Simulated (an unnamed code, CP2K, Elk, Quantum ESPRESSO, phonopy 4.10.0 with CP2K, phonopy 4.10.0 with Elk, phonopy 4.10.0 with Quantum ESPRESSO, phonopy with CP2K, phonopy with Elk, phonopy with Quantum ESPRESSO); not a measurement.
**ScSi3 (Pm-3m): frozen phonons in the unit cell**

Wanted: relaxed cell and Γ modes of ScSi3 (Pm-3m), from more than one program.

Program: Quantum ESPRESSO 7.5. Level of theory: DFT LDA, scalar-relativistic, plane waves, JTH PAW pseudopotentials (first level). Results are calculated unless marked as measured.

Report form: the programs' logs are mostly left out.

The structure was built from a prototype and need not be the compound's stable phase.

### 1. The structure

It takes space group Pm-3m (No. 221, cubic). Conventional cell: a = 4.066 Å, b = 4.066 Å, c = 4.066 Å, α = 90.00°, β = 90.00°, γ = 90.00°. Nearest to Sc lie 12 Si at 2.87 Å. Nearest to Si lie 4 Sc at 2.87 Å and 8 Si at 2.87 Å. Farther neighbours are not listed.

### 2. A probe with smearing

A cheap run with smearing and empty bands tells whether the crystal has a gap, which sets the smearing width and the k meshes later on.

This step: DFT LDA, scalar-relativistic, plane waves, PAW; PAW set soft_1 (unnamed code).

Contents of input.yaml:

```yaml
crystal:
  lattice:
    - [4.06558543, 0.0, 0.0]
    - [0.0, 4.06558543, 0.0]
    - [0.0, 0.0, 4.06558543]
  atoms:
    - { symbol: Sc, position: [0.0, 0.0, 0.0] }
    - { symbol: Si, position: [0.0, 0.5, 0.5] }
    - { symbol: Si, position: [0.5, 0.0, 0.5] }
    - { symbol: Si, position: [0.5, 0.5, 0.0] }
kpoints:
  mp_grid: { grid: [4, 4, 4] }
hamiltonian:
  xc: lda
  pseudopotentials: { kind: paw, paw: { folder: soft_1 }, xc_functional: pbe }
scf:
  occupations: { method: gaussian, width: 0.1 }
output:
  forces: true
  stress: true
  eigenvalues: true
```

Launch:

```console
> dft run input.yaml --threads 2 --pin off --max-ram 5120MiB --backend cpu --events-out ev --progress --plain --runs-dir out
```

Run time: 5.7 s. Hardware: 2 threads of Intel Xeon Platinum 8488C (Sapphire Rapids), shared host; peak memory 0.39 GiB.

Worked out from the results:

```
pressure          : -11.21 GPa
volume per atom   : 16.80 Å³
gap on the k-mesh : 0 eV
```

No gap opens on this mesh, so smearing is kept; the start stands at -11 GPa.

### 3. Relaxing the cell, Quantum ESPRESSO LDA

A level has its own equilibrium cell, which is sought here; levels that aren't relaxed below take the first one's cell. Plane waves with JTH PAW potentials: the basis doesn't move with the atoms and converges with the cutoff.

This step: DFT LDA, scalar-relativistic, plane waves, JTH PAW pseudopotentials (Quantum ESPRESSO 7.5).

Contents of relax.py:

```python
import os
import numpy as np
from ase.io import read, write
from ase.calculators.espresso import Espresso, EspressoProfile
from ase.constraints import FixSymmetry
from ase.optimize import BFGS
from ase.filters import FrechetCellFilter

def calculator(label):
    return Espresso(profile=EspressoProfile(command='mpirun -n 2 pw.x -nk 2', pseudo_dir=os.path.abspath('pseudo')), directory=label,
                    pseudopotentials={'Sc': 'Sc.upf', 'Si': 'Si.upf'}, kpts=(10, 10, 10),
                    input_data=dict(ecutwfc=54.0, ecutrho=270.0, occupations='smearing', smearing='fd', degauss=0.00735, conv_thr=1e-10,
                                    mixing_beta=0.7, electron_maxstep=200, tprnfor=True, tstress=True))

atoms = read('POSCAR')
atoms.set_constraint(FixSymmetry(atoms, symprec=1e-3))
atoms.calc = calculator('relax')
opt = BFGS(FrechetCellFilter(atoms), trajectory='relax.traj')
if not opt.run(fmax=0.002, steps=80):
    raise RuntimeError('relaxation not converged')
print('cell', atoms.cell.cellpar().round(4), 'volume per atom', round(atoms.get_volume() / len(atoms), 4))
```

Contents of POSCAR:

```
Sc Si
 1.0000000000000000
     4.0655854299999996    0.0000000000000000    0.0000000000000000
     0.0000000000000000    4.0655854299999996    0.0000000000000000
     0.0000000000000000    0.0000000000000000    4.0655854299999996
 Sc  Si 
   1   3
Direct
  0.0000000000000000  0.0000000000000000  0.0000000000000000
  0.0000000000000000  0.5000000000000000  0.5000000000000000
  0.5000000000000000  0.0000000000000000  0.5000000000000000
  0.5000000000000000  0.5000000000000000  0.0000000000000000
```

Launch:

```console
> python relax.py
```

Step by step:

| step | energy less that of the first step (eV) | volume (Å³) |
| --- | --- | --- |
| 1 | 0.0000 | 67.20 |
| 2 | -0.0478 | 66.43 |
| 3 | -0.2785 | 58.14 |
| 4 | -0.2851 | 59.35 |
| 5 | -0.2852 | 59.21 |

| conventional cell, symmetrised | before | after | change |
| --- | --- | --- | --- |
| a (Å) | 4.066 | 3.898 | -4.1 % |
| b (Å) | 4.066 | 3.898 | -4.1 % |
| c (Å) | 4.066 | 3.898 | -4.1 % |
| volume (Å³/atom) | 16.80 | 14.80 | -11.9 % |

Final coordinates:

```cif
data_structure
_symmetry_space_group_name_H-M 'P 1'
_symmetry_Int_Tables_number 1
_cell_length_a 3.8976
_cell_length_b 3.8976
_cell_length_c 3.8976
_cell_angle_alpha 90.000
_cell_angle_beta 90.000
_cell_angle_gamma 90.000
_cell_volume 59.21
loop_
_atom_site_label
_atom_site_type_symbol
_atom_site_fract_x
_atom_site_fract_y
_atom_site_fract_z
_atom_site_occupancy
Sc1 Sc 0.00000 0.00000 0.00000 1
Si2 Si 0.00000 0.50000 0.50000 1
Si3 Si 0.50000 0.00000 0.50000 1
Si4 Si 0.50000 0.50000 0.00000 1
```

Worked out from the results:

```
volume per atom : 14.80 Å³
```

The cutoff is raised for this step, since the stress converges more slowly than the forces and a low one would shrink the cell.

### 4. Displaced cells, Quantum ESPRESSO LDA (own cell)

At the zone centre all cells move alike, so single atoms of the unit cell are moved, by 0.02 Å along the few directions that symmetry leaves unlike.

Contents of forces.py:

```python
import os
import numpy as np
from ase.io import read, write
from ase.calculators.espresso import Espresso, EspressoProfile
from glob import glob

def calculator(label):
    return Espresso(profile=EspressoProfile(command='mpirun -n 2 pw.x -nk 2', pseudo_dir=os.path.abspath('pseudo')), directory=label,
                    pseudopotentials={'Sc': 'Sc.upf', 'Si': 'Si.upf'}, kpts=(10, 10, 10),
                    input_data=dict(ecutwfc=40.0, ecutrho=200.0, occupations='smearing', smearing='fd', degauss=0.00735, conv_thr=1e-10,
                                    mixing_beta=0.7, electron_maxstep=200, tprnfor=True, tstress=False))

forces = []
for name in sorted(glob('POSCAR-*')):
    atoms = read(name, format='vasp')
    atoms.calc = calculator(name.replace('POSCAR', 'disp'))
    forces.append(atoms.get_forces())
    print(name, 'energy', round(atoms.get_potential_energy(), 6), 'eV  largest force', round(float(abs(forces[-1]).max()), 5), 'eV/A', flush=True)
np.save('forces.npy', np.array(forces))
```

Contents of POSCAR:

```
Sc Si
 1.0000000000000000
     3.8975874999999989    0.0000000000000000    0.0000000000000000
     0.0000000000000000    3.8975874999999989    0.0000000000000000
     0.0000000000000000    0.0000000000000000    3.8975874999999989
 Sc  Si 
   1   3
Direct
  0.0000000000000000  0.0000000000000000  0.0000000000000000
  0.0000000000000000  0.5000000000000000  0.5000000000000000
  0.5000000000000000  0.0000000000000000  0.5000000000000000
  0.5000000000000000  0.5000000000000000  0.0000000000000000
```

Contents of displace.py:

```python
import phonopy
from phonopy.interface.calculator import read_crystal_structure, write_supercells_with_displacements

cell, info = read_crystal_structure('POSCAR', interface_mode='vasp')
ph = phonopy.Phonopy(cell, supercell_matrix=[1, 1, 1], primitive_matrix='P')
ph.generate_displacements(distance=0.02)
write_supercells_with_displacements('vasp', ph.supercell, ph.supercells_with_displacements)
ph.save('phonopy_disp.yaml')
print(len(ph.supercells_with_displacements), 'displaced supercells of', len(ph.supercell), 'atoms')
```

Launch:

```console
> python displace.py
> python forces.py
```

The largest force components lie between 0.090 and 0.16 eV/Å. The forces are taken at 40 Ry, well under the cutoff of the relaxation, so they carry a larger basis error.

### 5. From forces to phonons, Quantum ESPRESSO LDA (own cell)

Forces over shifts give the constants, symmetry fills in the rest, and the drift of the forces is removed so that the acoustic modes vanish at Γ.

Contents of phonons.py:

```python
import numpy as np
import phonopy

ph = phonopy.load('phonopy_disp.yaml', produce_fc=False, is_nac=False)
f = np.load('forces.npy')
ph.forces = f - f.mean(axis=1, keepdims=True)
ph.produce_force_constants()
ph.symmetrize_force_constants()
ph.run_qpoints([[0, 0, 0]])
print('THz', np.round(ph.qpoints.frequencies[0], 3))
ph.set_irreps([0, 0, 0], degeneracy_tolerance=0.05)
ph.show_irreps()
```

Launch:

```console
> python phonons.py
```

Worked out from the results:

| Quantity | Value |
| --- | --- |
| highest optical zone-centre mode (no LO-TO term) | 333.5 cm⁻¹ |
| lowest optical zone-centre mode | -52.8 cm⁻¹ |

No LO-TO term; unit eigenvectors of the mass-weighted matrix. The modes at Γ (shares of kinetic energy by element, %) (negative means imaginary):

| mode | frequency (cm⁻¹) | symmetry | Sc % | Si % |
| --- | --- | --- | --- | --- |
| 1 | -52.8 | T1u | 21 | 79 |
| 2 | -52.8 | T1u | 21 | 79 |
| 3 | -52.8 | T1u | 21 | 79 |
| 4 | 0.0 | T1u | 35 | 65 |
| 5 | 0.0 | T1u | 35 | 65 |
| 6 | 0.0 | T1u | 35 | 65 |
| 7 | 255.0 | T2u | 0 | 100 |
| 8 | 255.0 | T2u | 0 | 100 |
| 9 | 255.0 | T2u | 0 | 100 |
| 10 | 333.5 | T1u | 44 | 56 |
| 11 | 333.5 | T1u | 44 | 56 |
| 12 | 333.5 | T1u | 44 | 56 |

Displacements in mode 2 (-52.8 cm⁻¹), the largest set to 1:
```
Sc1 -0.03 -0.01 -0.42
Si2  0.06  0.00 -0.17
Si3 -0.01  0.03 -0.17
Si4 -0.01  0.00  1.00
```

Displacements in mode 11 (333.5 cm⁻¹), the largest set to 1:
```
Sc1  0.00  0.00  1.00
Si2  0.00  0.00 -0.97
Si3  0.00  0.00 -0.97
Si4  0.00  0.00  0.34
```

The lowest optical mode at Γ is imaginary, 53i cm⁻¹.

### 6. Displaced cells, CP2K LDA DZVP-MOLOPT-SR-GTH

Gaussian orbitals (DZVP-MOLOPT-SR-GTH) carry the states and a plane-wave grid the density; both limit the forces.

This step: DFT LDA, Gaussian and plane waves, DZVP-MOLOPT-SR-GTH basis, GTH pseudopotentials (CP2K 2026.2).

Contents of forces.py:

```python
import os
import numpy as np
from ase.io import read, write
from ase.units import Rydberg
from ase.calculators.cp2k import CP2K
from glob import glob

INP = '''&FORCE_EVAL
 &DFT
  &XC
   &XC_FUNCTIONAL PADE
   &END
  &END
  &MGRID
   REL_CUTOFF 60
  &END
  &QS
   EPS_DEFAULT 1E-12
  &END
  &KPOINTS
   SCHEME MONKHORST-PACK 12 12 12
   GAMMA_CENTERED T
  &END
  &SCF
   EPS_SCF 2E-8
   SCF_GUESS ATOMIC
   ADDED_MOS 8
   &DIAGONALIZATION
   &END
   &MIXING
    METHOD BROYDEN_MIXING
    ALPHA 0.2
    NBUFFER 10
   &END
   &SMEAR
    METHOD FERMI_DIRAC
    ELECTRONIC_TEMPERATURE 1160
   &END
  &END
 &END
&END'''

def calculator(label):
    return CP2K(command='mpirun -n 2 cp2k.psmp -s', label=label, xc=None, basis_set='DZVP-MOLOPT-SR-GTH', basis_set_file='BASIS_MOLOPT',
                potential_file='GTH_POTENTIALS', pseudo_potential='GTH-PADE', cutoff=800 * Rydberg, max_scf=200,
                stress_tensor=False, print_level='MEDIUM', inp=INP)

forces = []
for name in sorted(glob('POSCAR-*')):
    atoms = read(name, format='vasp')
    atoms.calc = calculator(name.replace('POSCAR', 'disp'))
    forces.append(atoms.get_forces())
    print(name, 'energy', round(atoms.get_potential_energy(), 6), 'eV  largest force', round(float(abs(forces[-1]).max()), 5), 'eV/A', flush=True)
    atoms.calc.close()
np.save('forces.npy', np.array(forces))
```

POSCAR is that of step 4.

displace.py is that of step 4.

Launch:

```console
> python displace.py
> python forces.py
```

Numbers from this step:

```yaml
net_force_left_over_by_displaced_cell: 0, 0 eV/Å
```

The largest force components lie between 0.089 and 0.16 eV/Å.

### 7. Force constants by phonopy, CP2K LDA DZVP-MOLOPT-SR-GTH

phonons.py is that of step 5.

Launch:

```console
> python phonons.py
```

Worked out from the results:

| Quantity | Value |
| --- | --- |
| highest optical zone-centre mode (no LO-TO term) | 332.6 cm⁻¹ |
| lowest optical zone-centre mode | -64.27 cm⁻¹ |

No LO-TO term; unit eigenvectors of the mass-weighted matrix. Modes at Γ, with each element's share of the kinetic energy (negative means imaginary):

| mode | frequency (cm⁻¹) | symmetry | Sc % | Si % |
| --- | --- | --- | --- | --- |
| 1 | -64.3 | T1u | 20 | 80 |
| 2 | -64.3 | T1u | 20 | 80 |
| 3 | -64.3 | T1u | 20 | 80 |
| 4 | 0.0 | T1u | 35 | 65 |
| 5 | 0.0 | T1u | 35 | 65 |
| 6 | 0.0 | T1u | 35 | 65 |
| 7 | 252.9 | T2u | 0 | 100 |
| 8 | 252.9 | T2u | 0 | 100 |
| 9 | 252.9 | T2u | 0 | 100 |
| 10 | 332.6 | T1u | 45 | 55 |
| 11 | 332.6 | T1u | 45 | 55 |
| 12 | 332.6 | T1u | 45 | 55 |

The highest optical mode goes from 333.5 cm⁻¹ in the first level to 332.6 cm⁻¹ in the same cell.

### 8. The two compared: Quantum ESPRESSO LDA JTH PAW 40 (own cell) and CP2K LDA DZVP-MOLOPT-SR-GTH 800

Both runs label their modes, so like is set beside like.

Numbers from this step:

* root-mean-square difference: 6.75 cm⁻¹
* largest difference: 11.47 cm⁻¹

Optical modes, paired by symmetry label. Frequencies side by side, by row:

| q (reciprocal lattice) | mode | Quantum ESPRESSO LDA JTH PAW 40 (own cell) (cm⁻¹) | CP2K LDA DZVP-MOLOPT-SR-GTH 800 (cm⁻¹) |
| --- | --- | --- | --- |
| 0 0 0 | 1 | -52.8 | -64.27 |
| 0 0 0 | 2 | -52.8 | -64.27 |
| 0 0 0 | 3 | -52.8 | -64.27 |
| 0 0 0 | 7 | 255 | 252.9 |
| 0 0 0 | 8 | 255 | 252.9 |
| 0 0 0 | 9 | 255 | 252.9 |
| 0 0 0 | 10 | 333.5 | 332.6 |
| 0 0 0 | 11 | 333.5 | 332.6 |
| 0 0 0 | 12 | 333.5 | 332.6 |

The largest difference on the solved modes is 11.5 cm⁻¹, 3.4 % of the first level's highest frequency, on a mode that goes from 53i to 64i cm⁻¹.

### 9. Forces on displaced atoms, Elk LDA

An all-electron basis needs no pseudopotential; its forces carry a basis error. Each shift is made both ways, which removes forces left at rest.

This step: DFT LDA, all-electron LAPW, scalar-relativistic valence (Elk 11.2.3 (patched)).

Contents of forces.py:

```python
import os
import numpy as np
from ase.io import read, write
from ase.calculators.elk import ELK, ElkProfile
from glob import glob

def calculator(label):
    return ELK(profile=ElkProfile(command='elk', sppath=os.path.abspath('species') + '/'), directory=label, tasks=[0], xctype=3, ngridk=np.array((12, 12, 12)),
               rgkmax=7.5, gmaxvr=14.0, lmaxo=8, lmaxapw=10, stype=3, swidth=0.00367, epspot=1e-8, epsengy=1e-6, maxscl=200, mixtype=3, nempty=6)

forces = []
for name in sorted(glob('POSCAR-*')):
    atoms = read(name, format='vasp')
    atoms.calc = calculator(name.replace('POSCAR', 'disp'))
    forces.append(atoms.get_forces())
    print(name, 'energy', round(atoms.get_potential_energy(), 6), 'eV  largest force', round(float(abs(forces[-1]).max()), 5), 'eV/A', flush=True)
np.save('forces.npy', np.array(forces))
```

POSCAR is that of step 6.

Edit displace.py of step 6 so:

```diff
@@ -5,3 +5,3 @@
 ph = phonopy.Phonopy(cell, supercell_matrix=[1, 1, 1], primitive_matrix='P')
-ph.generate_displacements(distance=0.02)
+ph.generate_displacements(distance=0.03, is_plusminus=True)
 write_supercells_with_displacements('vasp', ph.supercell, ph.supercells_with_displacements)
```

Launch:

```console
> python displace.py
> OMP_NUM_THREADS=2 python forces.py
```

Numbers from this step:

```
net force left over, by displaced cell : 0, 0, 0, 0 eV/Å
```

The largest force components lie between 0.14 and 0.25 eV/Å.

### 10. From forces to phonons, Elk LDA

phonons.py is that of step 7.

Launch:

```console
> python phonons.py
```

Worked out from the results:

```
highest optical zone-centre mode (no LO-TO term) : 338.3 cm⁻¹
lowest optical zone-centre mode                  : -38.6 cm⁻¹
```

No LO-TO term; unit eigenvectors of the mass-weighted matrix. Modes at Γ, with each element's share of the kinetic energy (negative means imaginary):

| mode | frequency (cm⁻¹) | symmetry | Sc % | Si % |
| --- | --- | --- | --- | --- |
| 1 | -38.6 | T1u | 21 | 79 |
| 2 | -38.6 | T1u | 21 | 79 |
| 3 | -38.6 | T1u | 21 | 79 |
| 4 | 0.0 | T1u | 35 | 65 |
| 5 | 0.0 | T1u | 35 | 65 |
| 6 | 0.0 | T1u | 35 | 65 |
| 7 | 260.5 | T2u | 0 | 100 |
| 8 | 260.5 | T2u | 0 | 100 |
| 9 | 260.5 | T2u | 0 | 100 |
| 10 | 338.3 | T1u | 44 | 56 |
| 11 | 338.3 | T1u | 44 | 56 |
| 12 | 338.3 | T1u | 44 | 56 |

Displacements in mode 3 (-38.6 cm⁻¹), the largest set to 1:
```
Sc1 -0.14 -0.42 -0.13
Si2  0.34 -0.17 -0.05
Si3 -0.06  1.00 -0.05
Si4 -0.06 -0.17  0.31
```

Displacements in mode 9 (260.5 cm⁻¹), the largest set to 1:
```
Sc1  0.00  0.00  0.00
Si2  0.00  0.74 -1.00
Si3 -0.24  0.00  1.00
Si4  0.24 -0.74  0.00
```

The highest optical mode goes from 333 cm⁻¹ in the first level to 338 cm⁻¹ in the same cell.

### 11. Side by side: Quantum ESPRESSO LDA JTH PAW 40 (own cell) and Elk LDA

Worked out from the results:

```
root-mean-square difference : 9.22 cm⁻¹
largest difference          : 14.2 cm⁻¹
```

Optical modes, paired by symmetry label. Frequencies side by side, by row:

| q (reciprocal lattice) | mode | Quantum ESPRESSO LDA JTH PAW 40 (own cell) (cm⁻¹) | Elk LDA (cm⁻¹) |
| --- | --- | --- | --- |
| 0 0 0 | 1 | -52.8 | -38.6 |
| 0 0 0 | 2 | -52.8 | -38.6 |
| 0 0 0 | 3 | -52.8 | -38.6 |
| 0 0 0 | 7 | 255 | 260.5 |
| 0 0 0 | 8 | 255 | 260.5 |
| 0 0 0 | 9 | 255 | 260.5 |
| 0 0 0 | 10 | 333.5 | 338.3 |
| 0 0 0 | 11 | 333.5 | 338.3 |
| 0 0 0 | 12 | 333.5 | 338.3 |

The largest difference on the solved modes is 14.2 cm⁻¹, 4.3 % of the first level's highest frequency, on a mode that goes from 53i to 39i cm⁻¹.

### 12. The ladder

Results are set side by side.

Optical modes at the zone centre, no LO-TO term. Levels:

| level | volume (Å³/atom) | highest (cm⁻¹) | median (cm⁻¹) | lowest optical (cm⁻¹) | imaginary modes |
| --- | --- | --- | --- | --- | --- |
| Quantum ESPRESSO LDA JTH PAW 40 (own cell) | 14.8 | 333.5 | 255 | -52.8 | 3 |
| CP2K LDA DZVP-MOLOPT-SR-GTH 800 | 14.8 | 332.6 | 252.9 | -64.3 | 3 |
| Elk LDA | 14.8 | 338.3 | 260.5 | -38.6 | 3 |

The highest mode spans 332.6 to 338.3 cm⁻¹ over the rows.

### 13. Outcome

```yaml
space_group_after_relaxation: Pm-3m
highest_and_lowest_optical_mode_quantum_espresso_lda_jth_paw_40_own_cell: 334 and -53 cm⁻¹
highest_and_lowest_optical_mode_cp2k_lda_dzvp_molopt_sr_gth_800: 333 and -64 cm⁻¹
highest_and_lowest_optical_mode_elk_lda: 338 and -39 cm⁻¹
highest_optical_zone_centre_mode_no_lo_to_term_first_level: 333.5 cm⁻¹
```

In words: With Quantum ESPRESSO LDA the optical modes of ScSi3 at the zone centre run from 53i to 333 cm⁻¹, so the structure is a saddle point at this level. In the first level's cell, CP2K LDA DZVP-MOLOPT-SR-GTH 800 misses Quantum ESPRESSO LDA JTH PAW 40 by 2.0 %, and Elk LDA, the farthest, misses it by 2.8 % of its highest frequency (root mean square). CP2K LDA DZVP-MOLOPT-SR-GTH 800 and Elk LDA stand 4.7 % apart by the same measure. Elk is the one all-electron program here; Quantum ESPRESSO LDA JTH PAW 40 (own cell) comes nearest to it, within 2.8 %. Imaginary modes count as negative numbers here; near zero a small change of the force constants moves a frequency far, so these shares overstate differences in soft modes and another measure could rank the levels otherwise. The levels ran on unlike k meshes (10×10×10 and 12×12×12), which enters the differences in a metal. Every level has imaginary modes at the zone centre, so this structure is a saddle point. These are harmonic frequencies at zero temperature: anharmonic shifts and linewidths and thermal expansion are left out. In a metal the frequencies hang on the k mesh and the smearing, most of all near Kohn anomalies. The runs are without spin polarisation, although the cell has an odd electron count or an open d or f shell, so a magnetic state was not tested. The unnamed code's run uses PAW files made for PBE under another functional. The structure is a hypothetical one, built on a prototype. The electrons are smeared by 0.0999611 and 0.1 eV in the forces, which acts like an electron temperature; in a metal or semimetal, modes can move by several per cent with it and with the k mesh.

[Host names and launcher messages were left out of these logs when they were recorded.]

[Logs are printed without paths, hosts, clocks, repeated set-up lines and the standing remarks that a program may print on its own settings, such as how far it seeks lower states.]

[Hosts, paths, dates, database ids (printed as entryN), source tags and the programs' standing remarks are cut or masked in the printed files.]
